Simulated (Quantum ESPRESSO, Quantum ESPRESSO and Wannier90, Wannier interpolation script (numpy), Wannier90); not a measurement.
# Turning the moments of 2H MnSe2 monolayer

The moments of 2H MnSe2 monolayer are set along different axes. Does the Hall vector follow them, and does its size change?

Method: PBE, plane waves, spinors with spin–orbit coupling; Wannier interpolation, in Quantum ESPRESSO and Wannier90.

### Step 1. Set-up

The cell holds 3 atoms: 1 Mn and 2 Se. Cell: a = 3.300 Å, b = 3.300 Å, c = 16.350 Å, α = 90.0°, β = 90.0°, γ = 120.0°. own sheet built from covalent radii, 13 A of vacuum; start for a relaxation. Vacuum lies along c.

 

### Step 2. Coarse relaxation

The built sheet is only a guess, so atoms and in-plane cell are relaxed first, cheaply: no spin–orbit coupling and a coarse mesh. The height of the cell is held.

Contents of relax.in:

```
&control
  calculation = 'vc-relax', prefix = 'w', outdir = './tmp', pseudo_dir = './pseudo', forc_conv_thr = 2e-03, etot_conv_thr = 1e-5, nstep = 45
/
&system
  ibrav = 0, nat = 3, ntyp = 2
  ecutwfc = 86
  occupations = 'smearing', smearing = 'fd', degauss = 0.003675
  nspin = 2
  starting_magnetization(1) = 0.400
/
&electrons
  conv_thr = 1e-09, mixing_beta = 0.4, electron_maxstep = 100
/
&ions
/
&cell
  cell_dofree = '2Dxy', press_conv_thr = 2.0
/
CELL_PARAMETERS angstrom
 3.2996600000 0.0000000000 0.0000000000
 -1.6498300000 2.8575890000 0.0000000000
 0.0000000000 0.0000000000 16.3500000000
ATOMIC_SPECIES
 Mn 1.0 Mn.upf
 Se 1.0 Se.upf
ATOMIC_POSITIONS crystal
 Mn 0.0000000000 0.0000000000 0.5000000000
 Se 0.3333333300 0.6666666700 0.6025848200
 Se 0.3333333300 0.6666666700 0.3974151800
K_POINTS automatic
 6 6 1 0 0 0
```

The run is started by

```
OMP_NUM_THREADS=1 mpirun -n 4 pw.x -nk 4 -in relax.in > relax.out
```

Log:

```text
[excerpt: banner, timings and solver notes left out]
Program PWSCF v.7.5 starts
     bravais-lattice index     =            0
     lattice parameter (alat)  =       6.2355  a.u.
     unit-cell volume          =    1040.3592 (a.u.)^3
     number of atoms/cell      =            3
     number of atomic types    =            2
     number of electrons       =        47.00
     number of Kohn-Sham states=           29
[...]
Called by *egterg:
     Called by h_psi:
                                        0.00s GPU  (    2907 calls)
     General routines
     Parallel routines
=------------------------------------------------------------------------------=
   JOB DONE.
=------------------------------------------------------------------------------=
=------------------------------------------------------------------------------=
   JOB DONE.
=------------------------------------------------------------------------------=
[key lines of the parts left out:]
!    total energy              =    -702.85663614 Ry
total magnetization       =     2.59 Bohr mag/cell
the Fermi energy is     1.0107 ev
convergence has been achieved in  17 iterations
```

The job ended after 9.9 min (4 MPI ranks of Arm Neoverse V1, shared host; 39 min of CPU time).

Over 14 geometries the lattice constant goes from 3.300 to 3.388 Å and the thickness between the outer atoms from 3.35 to 3.04 Å; the total force ends at 0.0064 eV/Å.

### Step 3. Relaxation

A finer mesh and a tighter force limit carry the relaxation on; a new start also renews the basis for the changed cell.

Contents of relax.in:

```
&control
  calculation = 'vc-relax', prefix = 'w', outdir = './tmp', pseudo_dir = './pseudo', forc_conv_thr = 4e-04, etot_conv_thr = 1e-5, nstep = 45
/
&system
  ibrav = 0, nat = 3, ntyp = 2
  ecutwfc = 86
  occupations = 'smearing', smearing = 'fd', degauss = 0.003675
  nspin = 2
  starting_magnetization(1) = 0.400
/
&electrons
  conv_thr = 1e-09, mixing_beta = 0.4, electron_maxstep = 100
/
&ions
/
&cell
  cell_dofree = '2Dxy', press_conv_thr = 0.5
/
CELL_PARAMETERS angstrom
 3.3881897587 0.0000000000 0.0000000000
 -1.6940948794 2.9342584039 0.0000000000
 0.0000000000 0.0000000000 16.3500000000
ATOMIC_SPECIES
 Mn 1.0 Mn.upf
 Se 1.0 Se.upf
ATOMIC_POSITIONS crystal
 Mn 0.0000000000 0.0000000000 0.5000000000
 Se 0.3333333333 0.6666666667 0.5931076117
 Se 0.3333333333 0.6666666667 0.4068923883
K_POINTS automatic
 8 8 1 0 0 0
```

Log:

```text
[excerpt: banner, timings and solver notes left out]
[banner, memory and clock lines left out]
     bravais-lattice index     =            0
     lattice parameter (alat)  =       6.4028  a.u.
     unit-cell volume          =    1096.9339 (a.u.)^3
     number of atoms/cell      =            3
     number of atomic types    =            2
     number of electrons       =        47.00
[...]
-0.00000284  -0.00000000   0.00000000           -0.42       -0.00        0.00
  -0.00000000  -0.00000284   0.00000000           -0.00       -0.42        0.00
   0.00000000   0.00000000  -0.00000859            0.00        0.00       -1.26
     XML data file, charge density, pseudopotentials, collected wavefunctions
                                        0.00s GPU  (    2469 calls)
                                        0.00s GPU  (    2469 calls)
[key lines of the parts left out:]
!    total energy              =    -702.85668263 Ry
total magnetization       =     2.20 Bohr mag/cell
the Fermi energy is     1.1583 ev
convergence has been achieved in  16 iterations
```

Wall time 8.3 min (4 MPI ranks).

Over 10 geometries the lattice constant goes from 3.388 to 3.354 Å and the thickness between the outer atoms from 3.04 to 3.04 Å; the total force ends at 7.0e-4 eV/Å.

### Step 4. Self-consistent run, Quantum ESPRESSO

Anomalous and spin Hall currents need spin–orbit coupling here, so the states are spinors from the start. The run fixes the density and the energy scale for the windows of the Wannier step. With the coupling on, the direction of the moments lowers the symmetry and decides which components may be finite.

Starting order: parallel moments, majority spin along (0.00, 0.00, 1.00).

Contents of scf.in:

```
&control
  calculation = 'scf', prefix = 'w', outdir = './tmp', pseudo_dir = './pseudo'
/
&system
  ibrav = 0, nat = 3, ntyp = 2
  ecutwfc = 82
  occupations = 'smearing', smearing = 'fd', degauss = 0.003675
  nbnd = 59
  noncolin = .true., lspinorb = .true.
  starting_magnetization(1) = 0.400, angle1(1) = 0.0000, angle2(1) = 0.0000
/
&electrons
  conv_thr = 1e-09, mixing_beta = 0.4, mixing_mode = 'plain', electron_maxstep = 100
/
CELL_PARAMETERS angstrom
 3.35414873 0.00000000 0.00000000
 -1.67707437 2.90477801 0.00000000
 0.00000000 0.00000000 16.35000000
ATOMIC_SPECIES
 Mn 1.0 Mn.upf
 Se 1.0 Se.upf
ATOMIC_POSITIONS crystal
 Mn -0.00000000 -0.00000000 0.50000000
 Se 0.33333333 0.66666667 0.59297782
 Se 0.33333333 0.66666667 0.40702218
K_POINTS automatic
 7 7 1 0 0 0
```

The run is started by

```
OMP_NUM_THREADS=1 mpirun -n 4 pw.x -nk 4 -in scf.in > scf.out
```

Log:

```text
[excerpt: banner, timings and solver notes left out]
[banner, memory and clock lines left out]
     bravais-lattice index     =            0
     lattice parameter (alat)  =       6.3384  a.u.
     unit-cell volume          =    1075.0029 (a.u.)^3
     number of atoms/cell      =            3
     number of atomic types    =            2
     number of electrons       =        47.00
[...]
xc contribution           =    -133.39430114 Ry
     ewald contribution        =     665.26974844 Ry
     total magnetization       =     0.00    -0.00     2.26 Bohr mag/cell
     absolute magnetization    =     3.06 Bohr mag/cell
     convergence has been achieved in  16 iterations
     XML data file, charge density, pseudopotentials, collected wavefunctions
                                        0.00s GPU  (     253 calls)
                                        0.00s GPU  (     253 calls)
[key lines of the parts left out:]
!    total energy              =    -702.73804840 Ry
the Fermi energy is     1.1517 ev
```

The job ended after 2.8 min (4 MPI ranks; 11 min of CPU time).

Numbers from this step:

```
Fermi energy           : 1.152 eV
magnetization          : 0, 0, 2.26 μB
absolute magnetization : 3.06 μB
```

The run ends ferromagnetic, in the typed pattern.

### Step 5. States on the Wannier mesh

This interface needs every point of a uniform mesh, without symmetry, and many empty states for the outer window.

Contents of nscf.in:

```
&control
  calculation = 'nscf', prefix = 'w', outdir = './tmp', pseudo_dir = './pseudo', verbosity = 'low'
/
&system
  ibrav = 0, nat = 3, ntyp = 2
  ecutwfc = 82
  occupations = 'smearing', smearing = 'fd', degauss = 0.003675
  nbnd = 122
  noncolin = .true., lspinorb = .true.
  starting_magnetization(1) = 0.400, angle1(1) = 0.0000, angle2(1) = 0.0000
  nosym = .true., noinv = .true.
/
&electrons
  conv_thr = 1e-09, mixing_beta = 0.4, mixing_mode = 'plain', electron_maxstep = 100, diago_full_acc = .true.
/
CELL_PARAMETERS angstrom
 3.35414873 0.00000000 0.00000000
 -1.67707437 2.90477801 0.00000000
 0.00000000 0.00000000 16.35000000
ATOMIC_SPECIES
 Mn 1.0 Mn.upf
 Se 1.0 Se.upf
ATOMIC_POSITIONS crystal
 Mn -0.00000000 -0.00000000 0.50000000
 Se 0.33333333 0.66666667 0.59297782
 Se 0.33333333 0.66666667 0.40702218
K_POINTS crystal
25
 0.0000000000 0.0000000000 0.0000000000 0.04000000
 0.0000000000 0.2000000000 0.0000000000 0.04000000
 0.0000000000 0.4000000000 0.0000000000 0.04000000
 ... (the rest of the uniform mesh)
```

The run is started by

```
OMP_NUM_THREADS=1 mpirun -n 4 pw.x -nk 4 -in nscf.in > nscf.out
```

Log:

```text
[excerpt: banner, timings and solver notes left out]
[banner, memory and clock lines left out]
     bravais-lattice index     =            0
     lattice parameter (alat)  =       6.3384  a.u.
     unit-cell volume          =    1075.0029 (a.u.)^3
     number of atoms/cell      =            3
     number of atomic types    =            2
     number of electrons       =        47.00
     number of Kohn-Sham states=          122
     kinetic-energy cutoff     =      82.0000  Ry
     charge density cutoff     =     328.0000  Ry
[...]
16.1050  16.1135  16.1239  16.1393  16.3315  16.3658  16.3787  16.3986
    17.7672  17.8379  18.4488  18.5138  18.5358  18.5730  19.2264  19.2536
    19.3720  19.4760  19.6256  19.6443  19.8792  20.0183  20.2851  20.4871
    21.7263  21.7583  21.7734  21.7984  22.1189  22.1330  22.7181  22.7346
    23.3468  23.4913
     the Fermi energy is     1.1383 ev
     (compare with:     1.1517 eV, computed in scf)
     XML data file, pseudopotentials, collected wavefunctions
                                        0.00s GPU  (     461 calls)
                                        0.00s GPU  (     461 calls)
```

Run time: 10 min. Hardware: 4 MPI ranks; 42 min of CPU time.

### Step 6. Overlaps, projections and spin matrices

Overlaps between neighbouring points give spreads and the position operator; the spin matrices serve the spin current.

Contents of pw2wan.in:

```
&inputpp
  outdir = './tmp', prefix = 'w', seedname = 'w'
  write_mmn = .true., write_amn = .true., write_spn = .true., spn_formatted = .true.
/
```

The run is started by

```
OMP_NUM_THREADS=1 mpirun -n 4 pw2wannier90.x -in pw2wan.in > pw2wannier90.out
```

Log:

```text
[excerpt: banner, timings and solver notes left out]
[banner, memory and clock lines left out]
     Reading nscf_save data
     ./tmp/w.save/
     IMPORTANT: XC functional enforced from input :
     Exchange-correlation= PBE
                           (   1   4   3   4   0   0   0)
     Any further DFT definition will be discarded
     Please, verify this is what you really want
     Reading collected, re-writing distributed wavefunctions
      Spin CASE ( non-collinear )
  Wannier mode is: standalone
  -----------------
  *** Reading nnkp
  -----------------
[...]
0.000000    0.000000    2.437280  2  1  1    1.000000
[... cut ...]
  *** Compute  A projections
  Number of local k points =       25
  AMN calculated
  ---------------
  *** Compute  M
  ---------------
  Number of local k points =       25
  MMN calculated
  ------------------
  *** Compute  Spin
  ------------------
  Number of local k points =       25
  SPIN calculated
  *** Orbital terms are not computed
  *** SHC terms are not computed
  ----------------
  *** Write bands
  ----------------
  *** Plot info is not printed
  *** Parity info is not printed
  ------------
  *** Stop pp
  ------------
     Internal routines:
     Internal routines:
```

Run time: 60 s. Hardware: 4 MPI ranks.

### Step 7. Wannier90

The subspace is chosen for smoothness across the zone with the frozen states kept; with no localisation steps the functions are the projections of the trial orbitals on that subspace.

Contents of w.win:

```
num_wann = 28
num_bands = 94
exclude_bands = 1-28
dis_win_max = 21.81
dis_froz_max = 4.15
dis_num_iter = 100
dis_conv_tol = 1e-7
dis_mix_ratio = 0.8
num_iter = 0
conv_tol = 1e-6
conv_window = 4
num_print_cycles = 50
guiding_centres = true
spinors = true
spn_formatted = true
write_u_matrices = true
begin projections
f=-0.000000,-0.000000,0.500000:s;d
f=0.333333,0.666667,0.592978:s;p
f=0.333333,0.666667,0.407022:s;p
end projections
begin unit_cell_cart
ang
 3.35414873 0.00000000 0.00000000
 -1.67707437 2.90477801 0.00000000
 0.00000000 0.00000000 16.35000000
end unit_cell_cart
begin atoms_frac
Mn -0.00000000 -0.00000000 0.50000000
Se 0.33333333 0.66666667 0.59297782
Se 0.33333333 0.66666667 0.40702218
end atoms_frac
mp_grid = 5 5 1
begin kpoints
 0.0000000000 0.0000000000 0.0000000000
 0.0000000000 0.2000000000 0.0000000000
 0.0000000000 0.4000000000 0.0000000000
 ... (the rest of the uniform mesh)
end kpoints
```

The run is started by

```
OMP_NUM_THREADS=1 mpirun -n 4 wannier90.x w > wannier90.out
```

Log:

```text
[excerpt: banners, tables of k-points and intermediate centres left out]
                                    SYSTEM
                                    ------
                              Lattice Vectors (Ang)
                    a_1     3.354149   0.000000   0.000000
                    a_2    -1.677074   2.904778   0.000000
                    a_3     0.000000   0.000000  16.350000
                   Unit Cell Volume:     159.29899  (Ang^3)
                        Reciprocal-Space Vectors (Ang^-1)
                    b_1     1.873258   1.081526  -0.000000
[...]
 All done: wannier90 exiting
```

This step gave:

```
gauge-invariant spread : 28.66 Å²
diagonal spread        : 0.03686 Å²
off-diagonal spread    : 10.34 Å²
total spread           : 39.04 Å²
```

Interpolated by postw90 (geninterp) along a path through the zone, the model misses the run's bands near the Fermi energy by 18 meV r.m.s. (62 meV at most).

(Part 1 of 2 ends here.)

[Logs and program files are shortened in this print: banners, set-up blocks, solver, clock and traceback lines can be left out without a mark of their own.]

[Logs are printed without paths, hosts, clocks, repeated set-up lines and the standing remarks that a program may print on its own settings, such as how far it seeks lower states.]

[Hosts, paths, dates, database ids (printed as entryN), source tags and the programs' standing remarks are cut or masked in the printed files.]

[Where a cell is said to come from a database of computed structures, the database is the Materials Project.]

[Lattice constants of own cells that a recipe calls measured were typed without a cited source.]
